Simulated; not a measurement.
# Simulated STM of Ti2CO2 MXene, 2 layers, AB

Wanted: filled- and empty-state images of Ti2CO2 MXene, 2 layers, AB.

Program: an electronic-structure code. Level of theory: plane-wave DFT, PBE-D3(BJ), built-in PAW, in the first sound run; inputs show where later runs differ. Results are calculated unless marked as measured.

### 1. Starting point

The cell holds 10 atoms: 4 O, 4 Ti and 2 C. Its edges and angles: a = 3.100 Å, b = 3.100 Å, c = 55.386 Å, α = 90.0°, β = 90.0°, γ = 120.0°. Vacuum lies along c.

### 2. Relaxing the slab

The starting cell is a guess, so the in-plane lattice and the atoms are relaxed first, with the slab cut off from its images along the normal.

input.yaml reads:

```yaml
crystal:
  lattice:
    - [3.10024, 0.0, 0.0]
    - [-1.55012, 2.6848865978, 0.0]
    - [0.0, 0.0, 55.3861204531]
  atoms:
    - { symbol: O, position: [0.3333333333, 0.6666666667, 0.3899894021] }
    - { symbol: Ti, position: [0.6666666667, 0.3333333333, 0.4098185217], spin: 1.0 }
    - { symbol: C, position: [0.0, 0.0, 0.431904779] }
    - { symbol: Ti, position: [0.3333333333, 0.6666666667, 0.4539910363], spin: 1.0 }
    - { symbol: O, position: [0.6666666667, 0.3333333333, 0.4738201559] }
    - { symbol: O, position: [0.6666666667, 0.3333333333, 0.5261798441] }
    - { symbol: Ti, position: [0.0, 0.0, 0.5460089637], spin: 1.0 }
    - { symbol: C, position: [0.3333333333, 0.6666666667, 0.568095221] }
    - { symbol: Ti, position: [0.6666666667, 0.3333333333, 0.5901814783], spin: 1.0 }
    - { symbol: O, position: [0.0, 0.0, 0.6100105979] }
  periodic: [true, true, false]
magnetization:
  spin_polarized: true
kpoints:
  mp_grid: { grid: [10, 10, 1] }
hamiltonian:
  xc: pbe
  dispersion: d3bj
scf:
  occupations: { method: fermi_dirac, width: 0.05 }
  convergence: { dr2_threshold: 1.0e-09 }
relax:
  f_tol: 0.015
  max_steps: 90
  cell: {}
output:
  write_potential: true
  write_density: true
  volumetric_format: npy
```

Launch:

```sh
$ dft run input.yaml --threads 4 --pin off --max-ram 6144MiB --backend cpu --events-out ev --progress --plain --runs-dir out
```

Numbers of over 12 decimals in the logs are rounded to 6 here.

The program printed:

```text
Warning: relax.cell: scf.convergence.dr2_threshold = 1e-9 eV is looser than the 2.03159561578e-10 eV advised for a relaxation that steers and ends on the stress (1e-10 eV for each atom of the cell: 10, times the square of relax.cell.stress_2d_tol = 0.05 N/m over 22.2 Å (the atoms' height at the walk's start and 5 Å past either face), 2.254e-2 GPa, over a crystal's default 0.05). What an SCF threshold leaves in a stress goes as its square root, and in the free energy as the threshold itself, and one threshold admits the most on a small cell: [figures from the program's tests cut] Set scf.convergence.dr2_threshold to 2.03159561578e-10 eV or tighter. [rest of the remark cut]
Engine: dft, aarch64-unknown-linux-gnu
Pseudopotentials: kind: paw
Pseudopotential: O, paw, valence charge 6, recommended cutoff 420 eV (normal), O.paw
Pseudopotential: Ti, paw, valence charge 12, recommended cutoff 420 eV (normal), Ti.paw
Pseudopotential: C, paw, valence charge 4, recommended cutoff 420 eV (normal), C.paw
Functional definition: PBE
  parameter kappa = 0.804
  parameter beta = 0.066725
  exchange = pbe_x(kappa = kappa, mu = beta*pi^2/3)
  correlation = pbe_c(beta = beta)
Crystal: 10 atoms, lattice volume = 461.023 Å³
Basis set: ecut = 420 eV, 8945 PW (Γ), exchange–correlation on 48×48×750 points (8 copies of the dense FFT grid, shifted against one another)
Bands: 52, of which v1, the nominal top of the filled ones, is band 40 counted from 1 (39 counted from 0)
Symmetry: 12 space group operations
Space group: P-3m1 (ITA 164), of the structure as read, at distance tolerance 7.7e-5 Å
Magnetic group: BNS 164.85 (UNI 1315), of the structure as read, at distance tolerance 7.7e-5 Å
k-points: 14 of 100
Non-local potential: O, projectors of the file, l = 0: 2, l = 1: 2, l = 2: 1
Non-local potential: Ti, projectors of the file, l = 0: 3, l = 1: 2, l = 2: 3, l = 3: 1
Non-local potential: C, projectors of the file, l = 0: 2, l = 1: 2, l = 2: 1
PAW form: soft (Blöchl's): semilocal exchange-correlation on the pseudo side does not see the compensation charge
PAW one-centre angular grid: O, 110 points (default); XC on 64 Gauss nodes
PAW one-centre angular grid: Ti, 590 points (default); XC on 64 Gauss nodes
PAW one-centre angular grid: C, 110 points (default); XC on 64 Gauss nodes
Initial density: superposition of atomic densities (neutral atoms: chi_scale 0, normalization atom)
Starting moments: Σ|m| = 4 μB on 4 of 10 sites
Initial wavefunctions: pseudopotential atomic-orbital guess
Functional: x = pbe(κ = 0.804, μ = 0.219515), c = pbe(β = 0.066725)
SCF iter   1: F=—  HF=-12792.252457 eV  |F-HF|=—  |Δ(HF+E_count)|=         —  Δρ=5.99e-2 (↑5.99e-2 ↓4.41e-2)  dr2=5.53e1  dr2_m=1.63e0  M=0.000 μB ∫|m|=0.971 μB  β_m=0.30  ethr=3.10e-3  ⟨swp⟩=10.3  Hψ=7993  notcnv=0
Mixer restart at iter 1: flushing history
preconditioner: auto → Resta (q_TF=auto, 2.038 Å⁻¹)  ε∞=2.5  [insulator: Δε(μ)=1.380 eV  Ē_g=9.831 eV  σ=0.050 eV  W_gap=1.00  n_scr=34 (ndim 8)  ℏωp=12.0 eV  f_vac=0.723  D(μ)=0.00/eV (n_scr^D=0)  ε∞_Penn≈2.5  vacuum switching on, ρ_ref=7.0e-3 e/Å³]
spin=Collinear: Resta preconditioning applied to the charge; magnetization (m = ρ↑ − ρ↓) channel mixes plain (no charge-response kernel on spin).
SCF iter   2: F=—  HF=-12780.767153 eV  |F-HF|=—  |Δ(HF+E_count)|=    1.15e1  Δρ=1.94e-2 (↑1.94e-2 ↓1.59e-2)  dr2=3.11e0  dr2_m=6.98e-1  M=0.001 μB ∫|m|=1.219 μB  β_m=0.33  ethr=3.10e-3  ⟨swp⟩=5.4  Hψ=4449  notcnv=0  defer=182
SCF iter   3: F=—  HF=-12780.630336 eV  |F-HF|=—  |Δ(HF+E_count)|=   1.37e-1  Δρ=1.18e-2 (↑1.12e-2 ↓1.18e-2)  dr2=6.34e-1  dr2_m=3.17e-1  M=0.005 μB ∫|m|=0.979 μB  β_m=0.44  ethr=3.10e-3  ⟨swp⟩=2.8  Hψ=2504  notcnv=0  defer=160
SCF iter   4: F=—  HF=-12781.242002 eV  |F-HF|=—  |Δ(HF+E_count)|=   6.12e-1  Δρ=7.66e-3 (↑6.31e-3 ↓7.66e-3)  dr2=4.02e-1  dr2_m=1.06e-1  M=0.002 μB ∫|m|=0.780 μB  β_m=0.59  ethr=7.93e-4  ⟨swp⟩=3.7  Hψ=2822  notcnv=0  defer=146
SCF iter   5: F=—  HF=-12781.634460 eV  |F-HF|=—  |Δ(HF+E_count)|=   3.92e-1  Δρ=2.29e-3 (↑2.29e-3 ↓1.30e-3)  dr2=2.81e-2  dr2_m=9.65e-3  M=-0.001 μB ∫|m|=0.332 μB  β_m=0.80  ethr=5.02e-4  ⟨swp⟩=3.5  Hψ=3118  notcnv=0  defer=146
SCF iter   6: F=—  HF=-12781.674389 eV  |F-HF|=—  |Δ(HF+E_count)|=         —  Δρ=2.44e-3 (↑2.44e-3 ↓2.38e-3)  dr2=4.39e-1  dr2_m=4.24e-3  M=-0.002 μB ∫|m|=0.159 μB  β_m=0.80  ethr=3.51e-5  ⟨swp⟩=4.6  Hψ=3853  notcnv=0  defer=128
SCF iter   7: F=—  HF=-12781.830911 eV  |F-HF|=—  |Δ(HF+E_count)|=   1.57e-1  Δρ=6.20e-3 (↑6.20e-3 ↓6.05e-3)  dr2=3.15e0  dr2_m=9.15e-4  M=0.001 μB ∫|m|=0.068 μB  β_m=0.50  ethr=3.51e-5  ⟨swp⟩=6.3  Hψ=4269  notcnv=0  defer=116  recentre
SCF iter   8: F=—  HF=-12781.650046 eV  |F-HF|=—  |Δ(HF+E_count)|=   1.81e-1  Δρ=3.89e-4 (↑3.89e-4 ↓3.29e-4)  dr2=1.58e-3  dr2_m=1.14e-4  M=-0.000 μB ∫|m|=0.026 μB  β_m=0.75  ethr=3.51e-5  ⟨swp⟩=5.2  Hψ=4148  notcnv=0  defer=120
SCF iter   9: F=—  HF=-12781.649761 eV  |F-HF|=—  |Δ(HF+E_count)|=   2.85e-4  Δρ=1.57e-4 (↑1.57e-4 ↓1.47e-4)  dr2=7.48e-4  dr2_m=1.22e-5  M=-0.000 μB ∫|m|=0.008 μB  β_m=0.69  ethr=1.98e-6  ⟨swp⟩=3.5  Hψ=3560  notcnv=0  defer=120
SCF iter  10: F=—  HF=-12781.649716 eV  |F-HF|=—  |Δ(HF+E_count)|=   4.50e-5  Δρ=9.40e-5 (↑9.40e-5 ↓6.47e-5)  dr2=1.03e-4  dr2_m=8.45e-6  M=-0.000 μB ∫|m|=0.007 μB  β_m=0.68  ethr=9.35e-7  ⟨swp⟩=3.1  Hψ=2646  notcnv=0  defer=120
SCF iter  11: F=—  HF=-12781.649729 eV  |F-HF|=—  |Δ(HF+E_count)|=   1.32e-5  Δρ=6.43e-5 (↑6.43e-5 ↓6.37e-5)  dr2=8.05e-5  dr2_m=3.95e-6  M=-0.000 μB ∫|m|=0.005 μB  β_m=0.57  ethr=1.29e-7  ⟨swp⟩=3.1  Hψ=3119  notcnv=0  defer=120
SCF iter  12: F=—  HF=-12781.649779 eV  |F-HF|=—  |Δ(HF+E_count)|=   4.93e-5  Δρ=3.01e-5 (↑2.31e-5 ↓3.01e-5)  dr2=1.39e-5  dr2_m=6.04e-7  M=-0.000 μB ∫|m|=0.002 μB  β_m=0.63  ethr=1.01e-7  ⟨swp⟩=2.6  Hψ=2050  notcnv=0  defer=120
SCF iter  13: F=—  HF=-12781.649779 eV  |F-HF|=—  |Δ(HF+E_count)|=   9.33e-7  Δρ=8.79e-6 (↑8.79e-6 ↓4.73e-6)  dr2=8.43e-7  dr2_m=4.82e-8  M=-0.000 μB ∫|m|=0.001 μB  β_m=0.56  ethr=1.73e-8  ⟨swp⟩=3.2  Hψ=2751  notcnv=0  defer=120
SCF iter  14: F=—  HF=-12781.649780 eV  |F-HF|=—  |Δ(HF+E_count)|=   1.33e-7  Δρ=2.61e-6 (↑2.37e-6 ↓2.61e-6)  dr2=1.83e-7  dr2_m=2.15e-9  M=-0.000 μB ∫|m|=0.000 μB  β_m=0.50  ethr=1.05e-9  ⟨swp⟩=3.1  Hψ=3020  notcnv=0  defer=120
SCF iter  15: F=—  HF=-12781.649780 eV  |F-HF|=—  |Δ(HF+E_count)|=   7.42e-9  Δρ=9.07e-7 (↑9.07e-7 ↓8.35e-7)  dr2=2.96e-8  dr2_m=1.94e-10  M=-0.000 μB ∫|m|=0.000 μB  β_m=0.63  ethr=2.29e-10  ⟨swp⟩=3.2  Hψ=2472  notcnv=0  defer=120
[...]
iter 1 solved again at ethr=3.74e-7 eV; its pass at ethr=3.10e-3 eV (dr2=2.99e-4 eV) is discarded
SCF iter   1: F=—  HF=-12783.375856 eV  |F-HF|=—  |Δ(HF+E_count)|=         —  Δρ=2.27e-6 (↑2.27e-6 ↓2.27e-6)  dr2=1.64e-8  dr2_m=1.93e-12  M=-0.000 μB ∫|m|=0.000 μB  β_m=0.65  ethr=3.74e-7  ⟨swp⟩=6.6  Hψ=15303  notcnv=0
eigensolver tolerance schedule: the retry pair's looser diagonalisation over-reported the residual by 18236.85 of it (diagonalisation noise at an unbounded share of the residual, at the tolerance the schedule requests for it); recorded, not acted on — ethr = c·dr2/N_el stays at c = 1.0e-1
preconditioner: auto → Resta (q_TF=auto, 2.058 Å⁻¹)  ε∞=2.9  [insulator: Δε(μ)=0.277 eV  Ē_g=8.884 eV  σ=0.050 eV  W_gap=0.88  n_scr=36 (ndim 8)  ℏωp=12.3 eV  f_vac=0.738  D(μ)=0.22/eV (n_scr^D=4)  ε∞_Penn≈2.9  vacuum switching on, ρ_ref=5.7e-3 e/Å³]
spin=Collinear: Resta preconditioning applied to the charge; magnetization (m = ρ↑ − ρ↓) channel mixes plain (no charge-response kernel on spin).
SCF iter   2: F=—  HF=-12783.375810 eV  |F-HF|=—  |Δ(HF+E_count)|=   4.56e-5  Δρ=1.08e-6 (↑1.07e-6 ↓1.08e-6)  dr2=1.47e-8  dr2_m=5.41e-13  M=-0.000 μB ∫|m|=0.000 μB  β_m=0.48  ethr=2.05e-11  ⟨swp⟩=6.3  Hψ=5863  notcnv=0
SCF iter   3: F=—  HF=-12783.375810 eV  |F-HF|=—  |Δ(HF+E_count)|=  5.20e-10  Δρ=6.46e-7 (↑6.42e-7 ↓6.46e-7)  dr2=4.39e-9  dr2_m=3.77e-13  M=-0.000 μB ∫|m|=0.000 μB  β_m=0.50  ethr=1.83e-11  ⟨swp⟩=2.8  Hψ=2159  notcnv=0
SCF iter   4: F=—  HF=-12783.375810 eV  |F-HF|=—  |Δ(HF+E_count)|=  1.11e-10  Δρ=3.29e-7 (↑3.29e-7 ↓3.23e-7)  dr2=2.32e-9  dr2_m=1.71e-13  M=-0.000 μB ∫|m|=0.000 μB  β_m=0.46  ethr=5.49e-12  ⟨swp⟩=3.0  Hψ=2471  notcnv=0
SCF iter   5: F=—  HF=-12783.375810 eV  |F-HF|=—  |Δ(HF+E_count)|=  2.58e-10  Δρ=1.82e-7 (↑1.82e-7 ↓1.77e-7)  dr2=4.18e-10  dr2_m=8.16e-14  M=-0.000 μB ∫|m|=0.000 μB  β_m=0.48  ethr=2.89e-12  ⟨swp⟩=2.8  Hψ=2120  notcnv=0
SCF iter   6: F=-12783.375810 eV  HF=-12783.375810 eV  |F-HF|=8.09e-10  |Δ(HF+E_count)|=  4.58e-10  Δρ=1.05e-7 (↑1.05e-7 ↓1.02e-7)  dr2=1.51e-10  dr2_m=2.96e-14  M=-0.000 μB ∫|m|=0.000 μB  ethr=1.00e-12  ⟨swp⟩=11.7  Hψ=10537  notcnv=0
the starting moments were not kept: the SCF closed with an absolute magnetisation of 4.5e-7 μB, where they sum to 4 μB in size (4 sites). That is at most 0.1 of that sum. Measured as dr2_m measures the in/out step, that magnetisation stands 1.6e-14 eV from none, at or under the dr2_threshold of 1.0e-9 eV: it is no larger than a step whose dr2_m would equal this threshold.
SCF 9 converged in 6 iterations: F = -12783.375810 eV  dr2 = 1.51e-10
relax step   9: F+E_penalty+E_count = -12783.37581042 eV  Δ(F+E_penalty+E_count) = +4.383e-4 eV  max|allowed force component| = 7.279e-3 eV/Å  Δτ_max = 0.0000 Å  P = +0.001 N/m  Ω = 434.188 Å³  fix = [c, alpha, beta]  reactions: c +0.000 N/m  stress off target by 1.26e-3 N/m on what of the cell is left free  SCF on the basis re-selected at this cell (its energy is not comparable with the rows above)  (6 SCF iters)
basis re-selected at this cell: Δ(F+E_penalty+E_count) = +4.383e-4 eV, ΔP = -0.006 N/m vs the last step (what re-selecting the basis moved, of the pressure what is left beyond the Pulay correction that the steps carried, after the strain that the cell walked since its last selection, with what the two solves' SCF thresholds leave and, on support functions, any second-order correction that the steps lacked; it is no m [...]
WARN: The output density's exchange-correlation potential varies sharply where the density is thin. Do not read a vacuum level from v_tot or v_xc, or from such a field of the output density. On a cell that repeats whose density bears no net charge and no dipole along the vacuum's axis use v_es (v_loc + v_h of the components); under efield.dipole_correction with no amplitude use v_es + v_field, which holds any externa [...]
SCF converged after 6 iterations
Magnetization: -0.0000 μB (40.0000 up, 40.0000 down)
Absolute magnetization: 0.0000 μB (∫|ρ↑−ρ↓|, with the PAW one-centre terms)
Spin contamination: 0.0000 ħ² per cell (⟨S²⟩ above its minimum at these occupations)
Per-site moments (μB) at R_I (Å): [(-2.146693378754089e-8, 0.809793), (2.9199336149574623e-8, 0.809793), (-5.9342329424906294e-8, 0.895317), (3.363580746141188e-8, 0.808973), (-2.9636935303420984e-8, 0.808973), (-2.9636935218681317e-8, 0.808973), (3.36358075258689e-8, 0.808973), (-5.93423293456237e-8, 0.895317), (2.9199336007634073e-8, 0.809793), (-2.146693391914069e-8, 0.809793)]
Free energy (F): -12783.375810 eV
Harris-Foulkes:  -12783.375810 eV  (|F-HF|=8.09e-10)
Internal energy: -12783.373321 eV  (E = F + TS)
E sigma→0 (E₀):  -12783.374566 eV
Entropy (-TS):   -0.002489 eV (-0.249 meV/atom)
Fermi energy:    -5.719017 eV
--- Per-component energies (eV) ---
  E_band       = -2074.043148
  E_kinetic    = 1972.932531
  E_local      = -687365.061371  (includes V_loc(G=0)·N_el)
  E_nonlocal   = 261.264698
  E_hartree    = 342437.848202
  E_xc         = -787.834702
  E_vxc        = -992.494839  (∫ρ·V_xc dr)
  E_paw        = -5012.469155  (= ΣΔE_a)
  E_vpaw       = -826.389241  (= ΣTr[D̂ρ^β])
  E_aug_tail   = 0.010497  (compensation charges beyond the density's cutoff)
  E_ewald      = 335712.534748
  E_disp       = -2.598769  (pairwise vdW)
  E_smearing   = -0.002489  (= −TS)
  E_closure    = 0.000000  (closes the sum)
  Σ components = -12783.375810   (vs F -12783.375810, Δ=0.00e0)
--- Forces (eV/Å), atoms counted from 1 ---
  atom   1  O      0.00000000    -0.00000000    -0.00079567
  atom   2  Ti     0.00000000    -0.00000000     0.00727911
  atom   3  C     -0.00000000     0.00000000    -0.00068838
  atom   4  Ti     0.00000000     0.00000000    -0.00674753
  atom   5  O      0.00000000     0.00000000     0.00159420
  atom   6  O      0.00000000    -0.00000000    -0.00159420
  atom   7  Ti    -0.00000000    -0.00000000     0.00674753
  atom   8  C      0.00000000    -0.00000000     0.00068838
  atom   9  Ti    -0.00000000     0.00000000    -0.00727911
  atom  10  O      0.00000000     0.00000000     0.00079567
  max |Σ_I F_I| component: 3.70e-17 eV/Å
--- 2D stress c σ (N/m, compression-positive) ---
        0.001262       0.000000       0.000000
        0.000000       0.001262       0.000000
        0.000000       0.000000       0.000000
  P = ½ c Tr σ = 0.0013 N/m
--- Band table (eV; the first three rows and the last of 28) ---
  k-point 0 ↑: bands = [... 36 lower, -5.8543, -5.8543, -5.8395, -5.8395, -5.1807, -5.1807, -5.1799, -5.1799, ... 8 higher]
  k-point 1 ↑: bands = [... 36 lower, -6.8147, -6.6968, -6.4461, -6.4360, -5.0191, -5.0034, -4.6349, -4.6281, ... 8 higher]
  k-point 2 ↑: bands = [... 36 lower, -7.0713, -7.0637, -7.0268, -6.9218, -5.2133, -5.1677, -4.4432, -4.4371, ... 8 higher]
  k-point 13 ↓: bands = [... 36 lower, -8.7822, -8.6593, -8.6584, -8.4949, -4.7032, -4.6969, -4.2211, -4.2076, ... 8 higher]
  the weakly bound empty levels are not read free of the cell's end (no_gap_told)
--- Relaxed structure (7 steps of the walk, 7 accepted, 2 SCFs on fresh bases) ---
  F+E_penalty+E_count = -12783.37581042 eV   max|allowed force component| = 7.279e-3 eV/Å   (the final SCF, on the basis selected at the relaxed cell)
  cell:  # Å, volume = 434.1880 Å³
    - [3.008660, 0.0, 0]
    - [-1.504330, 2.605576, 0]
    - [0, 0, 55.3861204531]
  atoms:
    - { symbol: O, position: [0.333333, 0.666667, 0.393906] }
    - { symbol: Ti, position: [0.666667, 0.333333, 0.410420] }
    - { symbol: C, position: [8.581780175757708e-18, 1.1102230246493914e-17, 0.433917] }
    - { symbol: Ti, position: [0.333333, 0.666667, 0.457413] }
    - { symbol: O, position: [0.666667, 0.333333, 0.473850] }
    - { symbol: O, position: [0.666667, 0.333333, 0.526150] }
    - { symbol: Ti, position: [1.3959713547729354e-18, 1.1102230246493902e-17, 0.542587] }
    - { symbol: C, position: [0.333333, 0.666667, 0.566083] }
    - { symbol: Ti, position: [0.666667, 0.333333, 0.589580] }
    - { symbol: O, position: [7.422237287956871e-19, 1.1102230246493879e-17, 0.606094] }
```

Wall time 4.4 min (4 threads of Arm Neoverse N1, shared host); peak memory 1.4 GiB; 17 min of CPU time.

Relaxation path:

| step | energy less that of the first step (eV) | largest force component (eV/Å) | volume (Å³) |
| --- | --- | --- | --- |
| 1 | 0.0000 | 3.5923 | 461.02 |
| 2 | -1.5871 | 0.9235 | 433.31 |
| 3 | -1.6584 | 0.6844 | 440.48 |
| 4 | -1.7399 | 0.0403 | 434.74 |
| 5 | -1.7409 | 0.0065 | 434.60 |
| 6 | -1.7409 | 0.0010 | 434.69 |
| 7* | -1.7259 | 0.0016 | 434.69 |
| 8 | -1.7265 | 0.0073 | 434.19 |
| 9* | -1.7260 | 0.0073 | 434.19 |

Relaxation steps marked * repeat the geometry before them on a plane-wave basis chosen anew for their cell, so energy and pressure can jump there.

Forces are held to the 12 operations that the run works with; a distortion that breaks them can't arise in this run.

| cell as run | before | after | change |
| --- | --- | --- | --- |
| a (Å) | 3.100 | 3.009 | -3.0 % |
| b (Å) | 3.100 | 3.009 | -3.0 % |

The atoms that moved most (Å, along periodic axes as changes of fractional coordinates times the final cell, across vacuum about the mean position):

| atom | dx | dy | dz | length |
| --- | --- | --- | --- | --- |
| O1 | 0.000 | 0.000 | 0.217 | 0.217 |
| O10 | 0.000 | 0.000 | -0.217 | 0.217 |
| Ti7 | 0.000 | 0.000 | -0.190 | 0.190 |
| Ti4 | 0.000 | 0.000 | 0.190 | 0.190 |
| C8 | 0.000 | 0.000 | -0.111 | 0.111 |
| C3 | 0.000 | 0.000 | 0.111 | 0.111 |
| Ti9 | 0.000 | 0.000 | -0.033 | 0.033 |
| Ti2 | 0.000 | 0.000 | 0.033 | 0.033 |

Numbers from this step:

```yaml
energy_at_zero_smearing: -12783.3746 eV
```

The lattice constant a goes from 3.100 to 3.009 Å.

(Part 1 of 4 ends here.)

[Logs are printed without paths, hosts, clocks, repeated set-up lines and the standing remarks that a program may print on its own settings, such as how far it seeks lower states.]

[Hosts, paths, dates, database ids (printed as entryN), source tags and the programs' standing remarks are cut or masked in the printed files.]
